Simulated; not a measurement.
# Simulated STM of Pt(331), part 3 of 4

What would an STM show on Pt(331) at several biases?

Plane-wave DFT, r2SCAN, built-in PAW (the session's first sound run).

So far, work function, upper face (eV): step 2 (relaxing the slab) 5.37.

## (3) Images and spectra (continued)

Level of this step: plane-wave DFT, r2SCAN, built-in PAW; Tersoff-Hamann images.

Band density in the cb plane at fractional x = 0.105, with atoms of Pt within 0.2 Å of it.

Values in Å⁻³, 9 rows by 16 columns, each cell a mean:
```
0.01 0.07 0.07 0.04 0.04 0.01 0.07 0.03 0.02 0.02 0.05 0.11 0.02 0.00 0.00 0.00
0.00 0.01 0.01 0.10 0.11 0.01 0.03 0.03 0.13 0.03 0.20 0.26 0.04 0.00 0.00 0.00
0.00 0.00 0.01 0.04 0.05 0.06 0.04 0.05 0.23 0.05 0.10 0.15 0.03 0.00 0.00 0.00
0.00 0.01 0.04 0.04 0.01 0.10 0.06 0.02 0.08 0.03 0.05 0.03 0.01 0.00 0.00 0.00
0.00 0.01 0.05 0.06 0.01 0.03 0.02 0.08 0.03 0.15 0.39 0.09 0.01 0.00 0.00 0.00
0.00 0.01 0.02 0.02 0.08 0.07 0.05 0.39 0.18 0.16 0.51 0.18 0.01 0.00 0.00 0.00
0.01 0.12 0.16 0.02 0.37 0.35 0.07 0.43 0.18 0.03 0.14 0.06 0.00 0.00 0.00 0.00
0.03 0.45 0.66 0.06 0.37 0.33 0.02 0.09 0.03 0.01 0.01 0.01 0.00 0.00 0.00 0.00
0.02 0.36 0.52 0.04 0.07 0.06 0.02 0.01 0.01 0.04 0.02 0.02 0.01 0.00 0.00 0.00
```
Columns run along c (16.0 Å, from fractional 0.25 to 0.86 of the cell), rows up along b (6.2 Å). Atoms in or near the plane, at fractional coordinates: Pt at (0.33, 0.11), Pt at (0.43, 0.21), Pt at (0.54, 0.32).

Band density in the cb plane at fractional x = 0.105, with atoms of Pt within 0.2 Å of it.

Ten steps, logarithmic in the rise over the least value, from '0' (0.0 Å⁻³) to '9' (1.4 Å⁻³), each cell a mean:
```
01345665323332123454321223322345431000000000
00123433345543113454323332224667642100000000
00012222356653113343335553136788753100000000
00001112456653223322356764236888753100000000
00001122345543344422367775225777642100000000
00001223333333556532357764213455432100000000
00001244443223566542235543233333321000000000
00012345554213455432223222466554321000000000
00012345554212333324553213688875321000000000
00011234443223222236776424799986421000000000
00112222222356532257888634788986420000000000
01234443112588763368998632578875310000000000
01356776423789875357898531245553210000000000
12468998633789874235776421223332100000000000
12579999743688864113454222222111100000000000
12579999732467652222221123332111110000000000
12468898521234322333210123432222211000000000
```
Columns run along c (16.0 Å, from fractional 0.25 to 0.86 of the cell), rows up along b (6.2 Å). Atoms in or near the plane, at fractional coordinates: Pt at (0.33, 0.11), Pt at (0.43, 0.21), Pt at (0.54, 0.32).

By hand: a state at energy E under a flat barrier decays with κ = 0.512 √(barrier in eV) Å⁻¹. For the window at +0.3 V the mean barrier is 5.37 − (+0.15) = 5.22 eV, so κ = 1.17 Å⁻¹ for states at the zone centre; the fit gives 1.24 Å⁻¹. It is larger, as for states with momentum along the surface, which decay faster.

Over the biases and setpoints the corrugation runs from 0.65 to 0.91 Å.

## (4) Another functional: hamiltonian.xc = "lda"

This step: plane-wave DFT, LDA, built-in PAW; Tersoff-Hamann images, but for the change named below.

The geometry is kept and the functional is LDA; other changes against the main runs: but for the change named below files and cutoff 500 → 420.

input.yaml

```yaml
crystal:
  lattice:
    - [2.77185858, 0.0, 0.0]
    - [-1.38592929, 6.04112572, 0.0]
    - [0.0, 0.0, 25.9930967677]
  atoms:
    - { symbol: Pt, position: [0.05263158, 0.10526316, 0.327009901] }
    - { symbol: Pt, position: [0.736842105, 0.47368421, 0.3616079208] }
    - { symbol: Pt, position: [0.42105263, 0.84210526, 0.3962059406] }
    - { symbol: Pt, position: [0.1048027492, 0.2091509867, 0.4327463446] }
    - { symbol: Pt, position: [0.7918187912, 0.5841126763, 0.4672230469] }
    - { symbol: Pt, position: [0.4780651663, 0.9565880887, 0.5022502173] }
    - { symbol: Pt, position: [0.1588608588, 0.3174070655, 0.5378859132] }
    - { symbol: Pt, position: [0.8470784971, 0.6946304065, 0.5689854681] }
    - { symbol: Pt, position: [0.5332845149, 0.0674355497, 0.6123349787] }
    - { symbol: Pt, position: [0.209192599, 0.4187182311, 0.643553333] }
    - { symbol: Pt, position: [0.887557602, 0.7751404332, 0.6700322383] }
kpoints:
  mp_grid: { grid: [22, 10, 1] }
hamiltonian:
  xc: lda
scf:
  occupations: { method: fermi_dirac, width: 0.05 }
  convergence: { dr2_threshold: 1.0e-09 }
  n_extra_bands: 23
efield:
  axis: 3
  dipole_correction: true
  ramp_position: 0.97
  ramp_width: 0.06
output:
  band_densities: [{ e_range: [-1.0, 0] }, { e_range: [0, 1.0] }]
  write_potential: true
  write_density: true
  volumetric_format: npy
```

Command:

```sh
> dft run input.yaml --threads 4 --pin off --max-ram 12288MiB --backend cpu --events-out ev --progress --plain --runs-dir out
```

Numbers of over 12 decimals in the logs are rounded to 6 here.

Log:

```text
[...]
Crystal: 11 atoms, lattice volume = 435.258 Å³
Basis set: ecut = 420 eV, 8579 PW (Γ)
Bands: 122, of which v1, the nominal top of the filled ones, is band 99 counted from 1 (98 counted from 0)
Symmetry: 1 space group operations
[...]
k-points: 112 of 220 (time reversal used)
[...]
SCF iter   1: F=—  HF=-134689.817286 eV  |F-HF|=—  |Δ(HF+E_count)|=         —  Δρ=1.11e-2  dr2=4.90e0  ethr=1.77e-3  p=-0.013 e·Å  D=-5.38e-3 V/Å  ΔV_dip=0.14 eV  dr2_dipole=8.92e-1  V_vac-E_F(+/−)=5.45/5.31 eV  ⟨swp⟩=8.0  Hψ=60361  notcnv=0  defer=665
[...]
SCF iter  14: F=-134689.719566 eV  HF=-134689.719566 eV  |F-HF|=5.53e-10  |Δ(HF+E_count)|=  6.11e-10  Δρ=2.80e-7  dr2=9.09e-10  ethr=1.00e-12  p=0.004 e·Å  D=1.84e-3 V/Å  ΔV_dip=-0.05 eV  dr2_dipole=3.00e-11  V_vac-E_F(+/−)=5.72/5.77 eV  ⟨swp⟩=13.4  Hψ=56696  notcnv=0
SCF 1 converged in 14 iterations: F = -134689.719566 eV  dr2 = 9.09e-10
[...]
SCF converged after 14 iterations
Free energy (F): -134689.719566 eV
[...]
Internal energy: -134689.537932 eV  (E = F + TS)
E sigma→0 (E₀):  -134689.628749 eV
Entropy (-TS):   -0.181634 eV (-16.512 meV/atom)
Fermi energy:    5.172833 eV
Dipole field:    D = 0.001832 V/Å  (p = 0.004408 e·Å, saw-weighted, corrected)
Work function:   Φ+ = 5.7236 eV   Φ− = 5.7712 eV
[...]
--- Band table (eV; the first three rows and the last of 112) ---
  k-point 0: bands = [... 95 lower, 4.6326, 4.8394, 4.9857, 5.0135, 5.1560, 5.2219, 5.2625, 5.2966, ... 19 higher]
  k-point 1: bands = [... 95 lower, 4.5984, 4.8148, 4.9829, 5.0089, 5.1211, 5.1459, 5.2516, 5.2893, ... 19 higher]
  k-point 2: bands = [... 95 lower, 4.5732, 4.6557, 4.7299, 4.9905, 5.0775, 5.0897, 5.2415, 5.3219, ... 19 higher]
  k-point 111: bands = [... 95 lower, 5.4200, 5.4292, 5.5307, 5.5918, 6.1116, 7.0853, 7.1795, 7.3936, ... 19 higher]
--- Band densities, each state counted as filled ---
  window                                       electrons  max residual (eV)  cut levels
  e_range: [-1, 0]                             18.590909             4.8e-6           0
  e_range: [0, 1]                               9.054545             4.8e-4           0
```

Elapsed: 5.6 min, on 4 threads of Arm Neoverse V1, shared host; peak memory 5.5 GiB.

Numbers from this step:

| Property | Result |
| --- | --- |
| energy at zero smearing | -134689.6287 eV |
| work function, upper face | 5.724 eV |
| work function, lower face | 5.771 eV |
| dipole along the normal | 0.004408 e·Å |
| decay constant at -1 V | 1.353 Å⁻¹ |
| decay constant at +1 V | 1.241 Å⁻¹ |
| step between the vacuum levels | -0.04763 eV |

Tip height over the top atom over a1 and a2. Constant current at the density 3.525e-05 e/Å^3, sample bias -1 V.

Ten even steps from '0' (2.98 Å) to '9' (3.75 Å):
```
77777776666667777777
88888887777778888888
99988888888888899999
99999999999999999999
99999999999999999999
99999999999999999999
99999999999999999999
99988888888999999999
88888888888888888888
77777777777777777777
66666666666666666666
55555555555555555555
44444444444444444444
33333333333333333333
22222222221111111112
11111111110000000111
00110000000000000000
00000000000000000000
11111111000000000111
22222222211111122222
44443333333333333334
55555555444444555555
66666666666666666666
```
Columns: a1 from 0 to 0.95; rows upwards: a2 from 0 to 0.978.

Tip height over the top atom over a1 and a2. Constant current at the density 5.323e-05 e/Å^3, sample bias +1 V.

Ten even steps from '_' (3.08 Å) to '@' (3.75 Å):
```
##########********************##########
%%%%%%%%%%##################%%%%%%%%%%%%
@@@@@@%%%%%%%%%%%%%%%%%%%%%%%%%%@@@@@@@@
@@@@@@@@@@@@@@%%%%%%@@@@@@@@@@@@@@@@@@@@
@@@@@@@@@@@@@@@@@@@@@@@@@@@@@@@@@@@@@@@@
@@@@@@@@@@@@@@@@@@@@@@@@@@@@@@@@@@@@@@@@
@@@@@@@@@@@@%%%%%%%%@@@@@@@@@@@@@@@@@@@@
%%%%%%%%%%%%%%%%%%%%%%%%%%%%@@@@@@@@@@@@
%%%%####################%%%%%%%%%%%%%%%%
##********************##################
++++++++++++++++++++++++++************++
========================================
----------------------------------------
::::::::::::::::::::::::::::::::::::::::
........................................
________________________________________
________________________________________
________________________________________
................__________________......
::::::::::::::::::............::::::::::
----------------------------------------
++++++++++++====================++++++++
********************++******************
```
Columns: a1 from 0 to 0.95; rows upwards: a2 from 0 to 0.978.

The work function comes to 5.72 eV, +0.36 eV from the first level.

## (5) Another functional: hamiltonian.xc = "pbe"

This step: plane-wave DFT, PBE, built-in PAW; Tersoff-Hamann images, but for the change named below.

The geometry is kept and the functional is PBE; other changes against the main runs: but for the change named below files and cutoff 500 → 420.

Changes to input.yaml since step 4:

```diff
@@ -20,3 +20,3 @@
 hamiltonian:
-  xc: lda
+  xc: pbe
 scf:
```

Log:

```text
[...]
Crystal: 11 atoms, lattice volume = 435.258 Å³
Basis set: ecut = 420 eV, 8579 PW (Γ)
Bands: 122, of which v1, the nominal top of the filled ones, is band 99 counted from 1 (98 counted from 0)
Symmetry: 1 space group operations
[...]
k-points: 112 of 220 (time reversal used)
[...]
SCF iter   1: F=—  HF=-137749.608482 eV  |F-HF|=—  |Δ(HF+E_count)|=         —  Δρ=1.07e-2  dr2=5.08e0  ethr=1.77e-3  p=-0.013 e·Å  D=-5.38e-3 V/Å  ΔV_dip=0.14 eV  dr2_dipole=9.21e-1  V_vac-E_F(+/−)=5.13/4.99 eV  ⟨swp⟩=8.0  Hψ=59584  notcnv=0  defer=681
[...]
SCF iter  15: F=-137749.527650 eV  HF=-137749.527650 eV  |F-HF|=1.46e-10  |Δ(HF+E_count)|=   1.11e-9  Δρ=1.39e-7  dr2=2.08e-10  ethr=1.00e-12  p=0.005 e·Å  D=1.97e-3 V/Å  ΔV_dip=-0.05 eV  dr2_dipole=2.86e-11  V_vac-E_F(+/−)=5.34/5.39 eV  ⟨swp⟩=13.6  Hψ=47347  notcnv=0
SCF 1 converged in 15 iterations: F = -137749.527650 eV  dr2 = 2.08e-10
[...]
SCF converged after 15 iterations
Free energy (F): -137749.527650 eV
[...]
Internal energy: -137749.348559 eV  (E = F + TS)
E sigma→0 (E₀):  -137749.438104 eV
Entropy (-TS):   -0.179092 eV (-16.281 meV/atom)
Fermi energy:    5.549777 eV
Dipole field:    D = 0.001962 V/Å  (p = 0.004720 e·Å, saw-weighted, corrected)
Work function:   Φ+ = 5.3384 eV   Φ− = 5.3894 eV
[...]
--- Band table (eV; the first three rows and the last of 112) ---
  k-point 0: bands = [... 95 lower, 5.0046, 5.1977, 5.3735, 5.3839, 5.5236, 5.6070, 5.6320, 5.6668, ... 19 higher]
  k-point 1: bands = [... 95 lower, 4.9661, 5.1742, 5.3692, 5.3784, 5.5062, 5.5157, 5.6207, 5.6600, ... 19 higher]
  k-point 2: bands = [... 95 lower, 4.9419, 5.0350, 5.0921, 5.3569, 5.4599, 5.4616, 5.6113, 5.6945, ... 19 higher]
  k-point 111: bands = [... 95 lower, 5.7963, 5.8096, 5.9113, 5.9723, 6.5047, 7.4813, 7.5773, 7.7977, ... 19 higher]
--- Band densities, each state counted as filled ---
  window                                       electrons  max residual (eV)  cut levels
  e_range: [-1, 0]                             18.554545             3.7e-6           0
  e_range: [0, 1]                               8.981818             4.0e-4           0
```

The job ended after 5.5 min (4 threads; peak memory 5.5 GiB).

Numbers from this step:

```yaml
energy_at_zero_smearing: -137749.4381 eV
work_function_upper_face: 5.338 eV
work_function_lower_face: 5.389 eV
dipole_along_the_normal: 0.004720 e·Å
decay_constant_at_minus_1_v: 1.304 Å⁻¹
decay_constant_at_plus_1_v: 1.186 Å⁻¹
step_between_the_vacuum_levels: -0.05100 eV
```

Tip height over the top atom over a1 and a2. Constant current at the density 4.069e-05 e/Å^3, sample bias -1 V.

Values in Å, 12 rows by 16 columns, each cell a mean:
```
3.60 3.60 3.59 3.58 3.57 3.56 3.55 3.55 3.55 3.55 3.56 3.57 3.58 3.59 3.59 3.60
3.71 3.70 3.70 3.69 3.68 3.67 3.67 3.66 3.67 3.67 3.68 3.69 3.70 3.71 3.71 3.71
3.75 3.74 3.73 3.73 3.72 3.71 3.71 3.71 3.71 3.72 3.73 3.74 3.75 3.75 3.76 3.75
3.72 3.72 3.71 3.70 3.69 3.68 3.68 3.69 3.70 3.71 3.72 3.72 3.73 3.73 3.73 3.73
3.63 3.62 3.61 3.60 3.60 3.60 3.60 3.61 3.62 3.63 3.64 3.64 3.65 3.65 3.65 3.64
3.48 3.47 3.46 3.46 3.46 3.46 3.46 3.47 3.48 3.49 3.50 3.50 3.50 3.50 3.50 3.49
3.30 3.30 3.30 3.29 3.29 3.30 3.30 3.30 3.31 3.31 3.31 3.32 3.32 3.31 3.31 3.31
3.15 3.15 3.15 3.15 3.15 3.15 3.14 3.14 3.13 3.13 3.13 3.13 3.13 3.13 3.14 3.14
3.05 3.06 3.06 3.06 3.05 3.04 3.03 3.02 3.01 3.00 3.00 3.00 3.01 3.02 3.03 3.04
3.07 3.08 3.07 3.07 3.06 3.05 3.03 3.02 3.01 3.00 3.00 3.01 3.02 3.04 3.05 3.06
3.25 3.25 3.25 3.24 3.23 3.22 3.20 3.19 3.19 3.19 3.19 3.20 3.21 3.22 3.23 3.24
3.47 3.47 3.46 3.45 3.44 3.43 3.42 3.42 3.41 3.41 3.42 3.43 3.44 3.45 3.46 3.46
```
Columns: a1 from 0 to 0.95; rows upwards: a2 from 0 to 0.978.

Tip height over the top atom over a1 and a2. Constant current at the density 6.324e-05 e/Å^3, sample bias +1 V.

Ten even steps from '0' (3.07 Å) to '9' (3.75 Å):
```
77777766666666677777
88888777777777888888
99988888888888889999
99999999889999999999
99999999999999999999
99999999999999999999
99999988899999999999
88888888888888999999
88777777777888888888
77666666666777777777
55555555555566666666
44444444444444444444
33333333333333333333
22222222222222222222
11111111111111111111
00000000000000000000
00000000000000000000
00000000000000000000
11111111000000000111
22222222211111122222
33333333333333333333
55555544444444455555
66666666666666666666
```
Columns: a1 from 0 to 0.95; rows upwards: a2 from 0 to 0.978.

The work function comes to 5.34 eV, -0.03 eV from the first level.

[end of part 3 of 4]

[Logs are printed without paths, hosts, clocks, repeated set-up lines and the standing remarks that a program may print on its own settings, such as how far it seeks lower states.]

[Hosts, paths, dates, database ids (printed as entryN), source tags and the programs' standing remarks are cut or masked in the printed files.]
